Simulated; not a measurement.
## BP (model cell, started as NiAs type): following an unstable mode

Aim: this structure of BP (model cell, started as NiAs type) is to be tested for unstable modes, and one is followed downhill.

Method: DFT PBE, scalar-relativistic, plane waves, PAW; PAW set soft_1.

Report form: the programs' logs are mostly left out.

The structure was built from a prototype and need not be the compound's stable phase.

## Step 1: The starting structure

Symmetry: P6_3/mmc, No. 194, hexagonal system. Conventional cell: a = 3.066 Å, b = 3.066 Å, c = 5.077 Å, α = 90.00°, β = 90.00°, γ = 120.00°. Nearest to B lie 6 P at 2.18 Å. P has 6 B at 2.18 Å nearest. Farther neighbours are not listed.

As a file:

```cif
data_structure
_symmetry_space_group_name_H-M 'P6_3/mmc'
_symmetry_Int_Tables_number 194
_cell_length_a 3.0662
_cell_length_b 3.0662
_cell_length_c 5.0770
_cell_angle_alpha 90.000
_cell_angle_beta 90.000
_cell_angle_gamma 120.000
_cell_volume 41.34
loop_
_atom_site_label
_atom_site_type_symbol
_atom_site_symmetry_multiplicity
_atom_site_Wyckoff_symbol
_atom_site_fract_x
_atom_site_fract_y
_atom_site_fract_z
_atom_site_occupancy
B1 B 2 a 0.00000 0.00000 0.00000 1
P1 P 2 c 0.33333 0.66667 0.25000 1
```

## Step 2: Phonons on a q mesh

The cell comes from relaxations at this level that are not shown. Stability and thermal properties need the whole zone. Linear response on a 3×3×2 q mesh gives force constants as far as a supercell of that size would.

The input, input.yaml:

```yaml
crystal:
  lattice:
    - [3.066222355, 0.0, 0.0]
    - [-1.5331111775, 2.6554264531, 0.0]
    - [0.0, 0.0, 5.077006975]
  atoms:
    - { symbol: B, position: [0.0, 0.0, 0.0] }
    - { symbol: B, position: [0.0, 0.0, 0.5] }
    - { symbol: P, position: [0.3333333333, 0.6666666667, 0.25] }
    - { symbol: P, position: [0.6666666667, 0.3333333333, 0.75] }
kpoints:
  mp_grid: { grid: [15, 15, 8] }
hamiltonian:
  xc: pbe
  pseudopotentials: { kind: paw, paw: { folder: soft_1 } }
scf:
  occupations: { method: methfessel_paxton, width: 0.2 }
output:
  eigenvalues: true
phonons:
  method: dfpt
  qmesh: [3, 3, 2]
  temperatures: { t_max: 1000, t_step: 50 }
  qpath:
    path:
      - [[0.0, 0.0, 0.0], [0.5, 0.0, 0.0], [0.33333333, 0.33333333, 0.0], [0.0, 0.0, 0.0], [0.0, 0.0, 0.5], [0.5, 0.0, 0.5], [0.33333333, 0.33333333, 0.5], [0.0, 0.0, 0.5]]
      - [[0.5, 0.0, 0.5], [0.5, 0.0, 0.0]]
      - [[0.33333333, 0.33333333, 0.5], [0.33333333, 0.33333333, 0.0]]
    npoints: 10
```

On the command line:

```bash
$ dft run input.yaml --threads 4 --pin off --max-ram 10240MiB --backend cpu --events-out ev --progress --plain --runs-dir out
```

It took 2.8 min on 4 threads of Arm Neoverse V1, shared host; peak memory 1.3 GiB; 11 min of CPU time.

Numbers from this step:

```yaml
volume_per_atom: 10.33 Å³
gap_on_the_k_mesh: 0 eV
sum_rule_residual_before_enforcement: 9.44e-6 eV/Å²
lowest_frequency_on_the_path: -441.0 cm⁻¹
point_group: 6/mmm
highest_frequency_on_the_path_or_at_a_solved_wavevector: 489.3 cm⁻¹
highest_optical_mode_at_the_zone_centre_no_lo_to_term: 391.9 cm⁻¹
lowest_optical_zone_centre_mode: -441.0 cm⁻¹
lowest_mode_on_the_q_mesh_acoustic_modes_at_gamma_apart: -441.0 cm⁻¹
```

Frequencies (cm⁻¹) solved at each irreducible wavevector; negative means imaginary. Frequencies by wavevector, by row:

| q in reciprocal lattice units | star | mode 1 | mode 2 | mode 3 | mode 4 | mode 10 | mode 11 | mode 12 |
| --- | --- | --- | --- | --- | --- | --- | --- | --- |
| 0 0 0 | 1 | -441 | -322.9 | -322.9 | 0 | 271 | 277.9 | 391.9 |
| 0 0 -0.5 | 1 | -220.2 | -220.2 | -129 | -129 | 260.4 | 285.4 | 285.4 |
| 0 0.3333 0 | 6 | -378 | -61.4 | 82.2 | 131.8 | 340.4 | 381.4 | 453.5 |
| 0 0.3333 -0.5 | 6 | -197.7 | -197.7 | 78.5 | 78.5 | 313.3 | 372.7 | 372.7 |
| 0.3333 0.3333 0 | 2 | -399 | 121.3 | 121.3 | 151.4 | 364.8 | 364.8 | 365.1 |
| 0.3333 0.3333 -0.5 | 2 | -168.9 | -168.9 | 88.7 | 88.7 | 342.3 | 418.3 | 418.3 |

Interpolated from a 3×3×2 q mesh. Phonon branches along the path, in cm⁻¹:

| point | branch 1 | branch 2 | branch 3 | branch 4 | branch 9 | branch 10 | branch 11 | branch 12 |
| --- | --- | --- | --- | --- | --- | --- | --- | --- |
| Γ | -441 | -323 | -323 | 0 | 271 | 271 | 278 | 392 |
| halfway | -397 | -189 | 90 | 119 | 322 | 324 | 364 | 409 |
| M | -363 | 74 | 141 | 163 | 352 | 375 | 421 | 489 |
| halfway | -382 | 56 | 148 | 182 | 349 | 367 | 403 | 450 |
| K | -399 | 121 | 121 | 151 | 352 | 365 | 365 | 365 |
| halfway | -391 | -96 | 96 | 132 | 312 | 318 | 372 | 421 |
| Γ | -441 | -323 | -323 | 0 | 271 | 271 | 278 | 392 |
| halfway | -387 | -264 | -264 | 23 | 215 | 277 | 277 | 365 |
| A | -220 | -220 | -129 | -129 | 260 | 260 | 285 | 285 |
| halfway | -203 | -203 | 107 | 107 | 257 | 257 | 351 | 351 |
| L | -188 | -188 | 73 | 73 | 355 | 355 | 407 | 407 |
| halfway | -178 | -178 | 82 | 82 | 346 | 346 | 412 | 412 |
| H | -169 | -169 | 89 | 89 | 342 | 342 | 418 | 418 |
| halfway | -199 | -199 | 91 | 91 | 276 | 276 | 358 | 358 |
| A | -220 | -220 | -129 | -129 | 260 | 260 | 285 | 285 |
| jump to L | -188 | -188 | 73 | 73 | 355 | 355 | 407 | 407 |
| halfway | -323 | 38 | 163 | 169 | 353 | 364 | 408 | 455 |
| M | -363 | 74 | 141 | 163 | 352 | 375 | 421 | 489 |
| jump to H | -169 | -169 | 89 | 89 | 342 | 342 | 418 | 418 |
| halfway | -338 | 103 | 103 | 122 | 339 | 343 | 398 | 398 |
| K | -399 | 121 | 121 | 151 | 352 | 365 | 365 | 365 |

Symmetry leaves 6 wavevectors to solve. The lowest mode among them, the acoustic zeros apart, lies at Γ and is imaginary, 441.0i cm⁻¹, so the energy falls along it.

## Step 3: The mode frozen in, largest atomic shift 0 Å

The mode followed lies at Γ with frequency 441.0i cm⁻¹, the softest among the wavevectors solved. At small amplitude the distorted cell has space group no. 186 by a symmetry search on the positions. The undistorted cell that holds it gives the zero of energy on the same k mesh.

input.yaml, the sections that differ from step 2:

```yaml
output:
  forces: true
  stress: true
  eigenvalues: true
# crystal, kpoints, hamiltonian, scf: as in step 2
# phonons: removed
```

It took 1 s on 4 threads; peak memory 0.33 GiB; 3.7 s of CPU time.

This step gave:

* pressure: -0.005841 GPa
* energy from the undistorted cell: 0 meV/atom

The run ends at a pressure of -0.01 GPa.

## Step 4: The mode frozen in, largest atomic shift 0.6 Å

The atoms are moved along the unstable eigenvector, the largest shift by 0.6 Å, with the cell fixed.

input.yaml, the sections that differ from step 3:

```yaml
crystal:
  lattice:
    - [3.066222355, 0.0, 0.0]
    - [-1.5331111775, 2.6554264531, 0.0]
    - [0.0, 0.0, 5.077006975]
  atoms:
    - { symbol: B, position: [0.0, 0.0, -0.1181798652] }
    - { symbol: B, position: [0.0, 0.0, 0.3818201348] }
    - { symbol: P, position: [0.3333333333, 0.6666666667, 0.2912453722] }
    - { symbol: P, position: [0.6666666667, 0.3333333333, 0.7912453722] }
# kpoints, hamiltonian, scf, output: as in step 3
```

Wall time 2.2 s (4 threads); peak memory 0.34 GiB.

Numbers from this step:

```
pressure                         : 31.52 GPa
energy from the undistorted cell : -309.4 meV/atom
```

The energy, extrapolated to zero smearing, is -309.40 meV/atom against the undistorted cell.

The run ends at a pressure of 31.52 GPa, with forces up to 0.044 eV/Å.

## Step 5: Energy along the mode, all amplitudes (two of the runs are shown above)

An imaginary frequency means negative curvature, so the energy should fall and then rise again as anharmonic terms take over.

This step gave:

* depth at the lowest point sampled: 309.4 meV/atom
* largest atomic shift at that point: 0.6 Å

Table of energy from the parent by largest atomic shift:

| largest atomic shift (Å) | energy from the parent (meV/atom) |
| --- | --- |
| 0.000 | 0 |
| 0.040 | -4.14 |
| 0.080 | -15.7 |
| 0.140 | -45.3 |
| 0.220 | -103 |
| 0.320 | -190 |
| 0.450 | -280 |
| 0.600 | -309 |

Displacement at unit largest shift by atom:

| atom | x (Å) | y (Å) | z (Å) | size |
| --- | --- | --- | --- | --- |
| B1 | 0.00 | 0.00 | -1.00 | 1.00 |
| B2 | 0.00 | 0.00 | -1.00 | 1.00 |
| P3 | 0.00 | 0.00 | 0.35 | 0.35 |
| P4 | 0.00 | 0.00 | 0.35 | 0.35 |

The lowest of the steps tried is the last one, at 0.6 Å, 309 meV/atom below the parent; the bottom of the well need not coincide with a step.

## Step 6: Relaxing from the distorted cell

Starting from the lowest point found, all atoms and the cell are let go, so that strain and other modes of the same symmetry can join in.

input.yaml, as its differences from that of step 4:

```diff
@@ -21 +21,6 @@
   eigenvalues: true
+relax:
+  adjacent_minimum: "off"
+  f_tol: 0.002
+  max_steps: 120
+  cell: { stress_tol: 0.03 }
```

Run time: 81 s. Hardware: 4 threads; peak memory 0.51 GiB.

Step by step (22 of 27):

| step | energy less that of the first step (eV) | largest force component (eV/Å) | pressure (GPa) | volume (Å³) |
| --- | --- | --- | --- | --- |
| 1 | 0.0000 | 0.0444 | 31.52 | 41.34 |
| 2 | -0.5757 | 0.3183 | 16.89 | 45.14 |
| 3 | -1.0078 | 0.4863 | 5.88 | 49.43 |
| 5 | -1.5225 | 0.2696 | 0.94 | 54.85 |
| 6 | -1.6784 | 0.0905 | 1.53 | 56.63 |
| 7 | -1.7488 | 0.0415 | 0.88 | 58.74 |
| 8 | -1.7727 | 0.0059 | 0.03 | 60.97 |
| 10* | -1.9051 | 0.0005 | 1.55 | 61.27 |
| 11 | -1.9455 | 0.0004 | 0.97 | 63.60 |
| 12 | -1.9703 | 0.0001 | 0.51 | 65.88 |
| 13 | -1.9845 | 0.0002 | 0.25 | 68.12 |
| 15 | -1.9905 | 0.0001 | 0.00 | 71.40 |
| 16 | -1.9904 | 0.0000 | 0.00 | 71.53 |
| 17* | -2.0046 | 0.0000 | 0.15 | 71.53 |
| 18 | -2.0082 | 0.0002 | 0.13 | 73.60 |
| 20 | -2.0093 | 0.0000 | 0.01 | 76.32 |
| 21 | -2.0090 | 0.0000 | -0.02 | 77.00 |
| 22 | -2.0090 | 0.0000 | -0.01 | 77.05 |
| 23* | -2.0120 | 0.0000 | 0.00 | 77.05 |
| 25 | -2.0120 | 0.0000 | 0.00 | 78.83 |
| 26 | -2.0120 | 0.0000 | 0.00 | 78.94 |
| 27* | -2.0126 | 0.0000 | 0.00 | 78.94 |

Relaxation steps marked * repeat the geometry before them on a plane-wave basis chosen anew for their cell, so energy and pressure can jump there. Other such steps can lie between the rows shown.

The run keeps the 12 symmetry operations that it works with, so distortions that break them were not tested.

| cell as run | before | after | change |
| --- | --- | --- | --- |
| a (Å) | 3.066 | 3.214 | +4.8 % |
| b (Å) | 3.066 | 3.214 | +4.8 % |
| c (Å) | 5.077 | 8.823 | +73.8 % |
| volume (Å³/atom) | 10.33 | 19.73 | +91.0 % |

The atoms that moved most (Å, as changes of fractional coordinates times the final cell):

| atom | dx | dy | dz | length |
| --- | --- | --- | --- | --- |
| B1 | 0.000 | 0.000 | -0.400 | 0.400 |
| P3 | 0.000 | 0.000 | 0.400 | 0.400 |
| P4 | 0.000 | 0.000 | 0.400 | 0.400 |
| B2 | 0.000 | 0.000 | -0.400 | 0.400 |

Final coordinates:

```cif
data_structure
_symmetry_space_group_name_H-M 'P 1'
_symmetry_Int_Tables_number 1
_cell_length_a 3.2140
_cell_length_b 3.2140
_cell_length_c 8.8234
_cell_angle_alpha 90.000
_cell_angle_beta 90.000
_cell_angle_gamma 120.000
_cell_volume 78.94
loop_
_atom_site_label
_atom_site_type_symbol
_atom_site_fract_x
_atom_site_fract_y
_atom_site_fract_z
_atom_site_occupancy
B1 B 0.00000 0.00000 0.83653 1
B2 B 0.00000 0.00000 0.33653 1
P3 P 0.33333 0.66667 0.33653 1
P4 P 0.66667 0.33333 0.83653 1
```

This step gave:

| Property | Result |
| --- | --- |
| pressure | 2.78e-4 GPa |
| volume per atom | 19.73 Å³ |
| gap on the k-mesh | 0.5864 eV |

The distorted start has space group P6_3mc; the relaxation ends in P6_3/mmc.

## Step 7: The new phase in its own primitive cell

The relaxed structure is symmetrised, reduced to its primitive cell and relaxed tightly, as its phonons need.

input.yaml, the sections that differ from step 6:

```yaml
crystal:
  lattice:
    - [3.21404186, 0.0, 0.0]
    - [-1.60702093, 2.7834418996, 0.0]
    - [0.0, 0.0, 8.8234374549]
  atoms:
    - { symbol: B, position: [0.0, 0.0, 0.75] }
    - { symbol: B, position: [0.0, 0.0, 0.25] }
    - { symbol: P, position: [0.3333333333, 0.6666666667, 0.25] }
    - { symbol: P, position: [0.6666666667, 0.3333333333, 0.75] }
kpoints:
  mp_grid: { grid: [12, 12, 4] }
scf:
  occupations: { method: fixed }
relax:
  adjacent_minimum: "off"
  f_tol: 0.001
  max_steps: 60
  cell: { stress_tol: 0.01 }
# hamiltonian, output: as in step 6
```

It took 3.8 s on 4 threads; peak memory 0.36 GiB.

Step by step:

| step | energy less that of the first step (eV) | largest force component (eV/Å) | pressure (GPa) | volume (Å³) |
| --- | --- | --- | --- | --- |
| 1 | 0.0000 | 0.0000 | 0.01 | 78.94 |
| 2 | 0.0000 | 0.0000 | 0.00 | 78.97 |
| 3 | 0.0001 | 0.0000 | 0.00 | 79.40 |
| 4* | 0.0000 | 0.0000 | 0.00 | 79.40 |

Relaxation steps marked * repeat the geometry before them on a plane-wave basis chosen anew for their cell, so energy and pressure can jump there.

Forces are held to the 24 operations that the run works with; a distortion that breaks them can't arise in this run.

| conventional cell, symmetrised | before | after | change |
| --- | --- | --- | --- |
| a (Å) | 3.214 | 3.214 | +0.0 % |
| b (Å) | 3.214 | 3.214 | +0.0 % |
| c (Å) | 8.823 | 8.875 | +0.6 % |
| volume (Å³/atom) | 19.73 | 19.85 | +0.6 % |

The relaxed structure:

```xyz
4
Lattice="3.2141 0.0000 0.0000 -1.6070 2.7835 0.0000 0.0000 0.0000 8.8754" Properties=species:S:1:pos:R:3 pbc="T T T"
B     0.0000    0.0000    6.6566
B     0.0000    0.0000    2.2189
P     0.0000    1.8556    2.2189
P     1.6070    0.9278    6.6566
```

This step gave:

```yaml
pressure: 2.75e-4 GPa
gap_on_the_k_mesh: 0.5972 eV
volume_per_atom: 19.85 Å³
direct_gap_on_mesh: 0.6102 eV
```

The forces vanish by symmetry and the pressure is 0.000 GPa, within the tolerances set. The cell now holds 19.85 Å³/atom.

## Step 8: Modes of the new phase, k-mesh 12×12×4, occupations fixed

A relaxed structure may still be a saddle point, so its zone-centre modes are computed. The response to a homogeneous field gives the Born charges and the dielectric tensor, and its change with displacement the Raman tensors.

input.yaml, the sections that differ from step 7:

```yaml
crystal:
  lattice:
    - [3.2140637984, 0.0, 0.0]
    - [-1.6070318992, 2.7834608988, 0.0]
    - [0.0, 0.0, 8.8754379638]
  atoms:
    - { symbol: B, position: [0.0, 0.0, 0.75] }
    - { symbol: B, position: [0.0, 0.0, 0.25] }
    - { symbol: P, position: [0.3333333333, 0.6666666667, 0.25] }
    - { symbol: P, position: [0.6666666667, 0.3333333333, 0.75] }
output:
  eigenvalues: true
phonons:
  method: dfpt
  dielectric: true
  rigid_motions: translations
  raman: true
# kpoints, hamiltonian, scf: as in step 7
# relax: removed
```

Wall time 4.7 min (4 threads); peak memory 2.6 GiB.

Numbers from this step:

```yaml
sum_rule_residual_before_enforcement: 4.04e-5 eV/Å²
miss_of_the_charge_sum_rule: 0.001184 e
estimated_error_of_the_dielectric_tensor: 0.06187
estimated_error_of_the_born_charges: 0.009799 e
highest_optical_mode_at_the_zone_centre_no_lo_to_term: 953.8 cm⁻¹
lowest_optical_zone_centre_mode: 15.43 cm⁻¹
mean_high_frequency_dielectric_constant: 11.75
largest_born_charge_third_of_the_trace: 1.068 e
mean_static_dielectric_constant: 12.05
top_of_the_zone_centre_spectrum_with_the_field: 966.8 cm⁻¹
```

Patterns of degenerate modes are one choice out of their space. Modes at Γ, with each element's share of the kinetic energy:

| mode | frequency (cm⁻¹) | symmetry | B % | P % |
| --- | --- | --- | --- | --- |
| 1 | 0.0 | acoustic | 26 | 74 |
| 2 | 0.0 | acoustic | 26 | 74 |
| 3 | 0.0 | acoustic | 26 | 74 |
| 4 | 15.4 | E2g | 26 | 74 |
| 5 | 15.4 | E2g | 26 | 74 |
| 6 | 22.8 | B1g | 26 | 74 |
| 7 | 295.2 | B1g | 74 | 26 |
| 8 | 296.0 | A2u | 74 | 26 |
| 9 | 953.8 | not assigned | 74 | 26 |
| 10 | 953.8 | not assigned | 74 | 26 |
| 11 | 953.8 | not assigned | 74 | 26 |
| 12 | 953.8 | not assigned | 74 | 26 |

Displacements in mode 4 (15.4 cm⁻¹), the largest set to 1:
```
B1   1.00 -0.15  0.00
B2  -1.00  0.15  0.00
P3  -1.00  0.15  0.00
P4   1.00 -0.15  0.00
```

Displacements in mode 6 (22.8 cm⁻¹), the largest set to 1:
```
B1   0.00  0.00 -0.99
B2   0.00  0.00  0.99
P3   0.00  0.00  1.00
P4   0.00  0.00 -1.00
```

Optical modes at the zone centre, without and with the macroscopic field of the longitudinal modes; each column is sorted by frequency, so a row need not hold one and the same mode. Modes with and without the field, by row:

| rank among optical modes | no field (cm⁻¹) | q along (1, 0, 0) (cm⁻¹) | q along (0, 0, 1) (cm⁻¹) |
| --- | --- | --- | --- |
| 1 | 15.4 | 15.4 | 15.4 |
| 2 | 15.4 | 15.4 | 15.4 |
| 3 | 22.8 | 22.8 | 22.8 |
| 4 | 295.2 | 295.2 | 295.2 |
| 5 | 296 | 296 | 296.1 |
| 6 | 953.8 | 953.8 | 953.8 |
| 7 | 953.8 | 953.8 | 953.8 |
| 8 | 953.8 | 953.8 | 953.8 |
| 9 | 953.8 | 966.8 | 953.8 |

Born charge (rows field, columns displacement) (e), principal values of the symmetric part by kind of site:

| atom | atoms with these values | low | middle | high | mean |
| --- | --- | --- | --- | --- | --- |
| B1 | 2 | -0.03 | 1.62 | 1.62 | 1.07 |
| P3 | 2 | -1.62 | -1.62 | 0.03 | -1.07 |

In full for P3:

```
-1.62  0.00  0.00
 0.00 -1.62  0.00
 0.00  0.00  0.03
```

High-frequency dielectric tensor:

```
16.24  0.00  0.00
 0.00 16.24  0.00
 0.00  0.00  2.79
```

Static dielectric tensor (ions relaxed, fixed cell):

```
16.68  0.00  0.00
 0.00 16.68  0.00
 0.00  0.00  2.80
```

Transverse modes. Lines of the infrared spectrum (strongest = 100):

| position (cm⁻¹) | lines merged | relative intensity |
| --- | --- | --- |
| 15 | 1 | 0.0 |
| 23 | 1 | 0.0 |
| 295 | 1 | 0.0 |
| 296 | 1 | 0.0 |
| 954 | 2 | 100 |

Activity x (w_L - w)^4 (n + 1)/w, 532 nm, 300 K; the tensors are static ones, while 532 nm light lies above the computed direct gap, where resonance would change the heights; modes without the macroscopic field alone. Lines of the Raman spectrum (strongest = 100):

| position (cm⁻¹) | lines merged | relative intensity |
| --- | --- | --- |
| 15 | 1 | 100 |
| 23 | 1 | 0.0 |
| 295 | 1 | 0.0 |
| 296 | 1 | 0.0 |
| 954 | 2 | 71 |

Before it was imposed, the acoustic sum rule was missed by 4.0e-5 eV/Å² and the charge sum rule by 0.0012 e. Small misses are needed for a sound result but don't prove that mesh and cutoff are converged. The lowest optical mode is real, 15.4 cm⁻¹.

The log warns of the k mesh: “the force constants stand on the 12×12×4 k-mesh, whose period is 9.43 times the interband length at k = (0.3333, 0.3333, 0.0000), direct gap 0.610 eV, under 14: take them and everything formed from them as unconverged”.

## Step 9: Results

```json
{
 "unstable mode of the parent": "q = (0, 0, 0), 441i cm⁻¹",
 "depth at the lowest point sampled": "309 meV/atom",
 "largest atomic shift at that point": "0.6 Å",
 "space group reached (within 0.01 Å)": "P6_3/mmc",
 "energy gained over the parent (first relaxation, on the mesh of the frozen mode)": "812 meV/atom",
 "volume per atom, phase reached": "19.9 Å³",
 "gap on the k-mesh, phase reached": "0.597 eV",
 "lowest optical zone-centre mode, phase reached": "15.4 cm⁻¹",
 "highest optical mode at the zone centre (no LO-TO term), phase reached": "954 cm⁻¹"
}
```

**Reading.** Along this mode the structure falls into P6_3/mmc, 812 meV/atom below the parent. At the parent's cell the well is 309.4 meV/atom deep on the steps tried, with its lowest point at a shift of 0.6 Å. That is the last step tried, so the steps alone don't bracket the bottom of the well. Relaxing atoms and cell changes the gain by +503.09 meV/atom against the lowest step (energies at zero smearing). Most of the total comes from this relaxation. The end point has the space group of the parent. The new phase has no imaginary mode at the zone centre of its cell; other wavevectors were not checked. Of the 2 patterns followed to their end from this parent, this one reaches the lowest energy. Each path keeps the symmetry of its pattern, so a lower phase may lie along a pattern not tried. With the field response the log warns that the k mesh is coarse for the force constants too, so the frequencies may not be converged. With no gap, or one that is small against the smearing, the frequencies hang on the k mesh and the smearing, most of all near Kohn anomalies. A phonon run warned that its eigensolver left some bands unconverged in a pass. The starting cell was built on a prototype and not taken from a measurement, so the phase need not exist.

[Logs are printed without paths, hosts, clocks, repeated set-up lines and the standing remarks that a program may print on its own settings, such as how far it seeks lower states.]

[Hosts, paths, dates, database ids (printed as entryN), source tags and the programs' standing remarks are cut or masked in the printed files.]
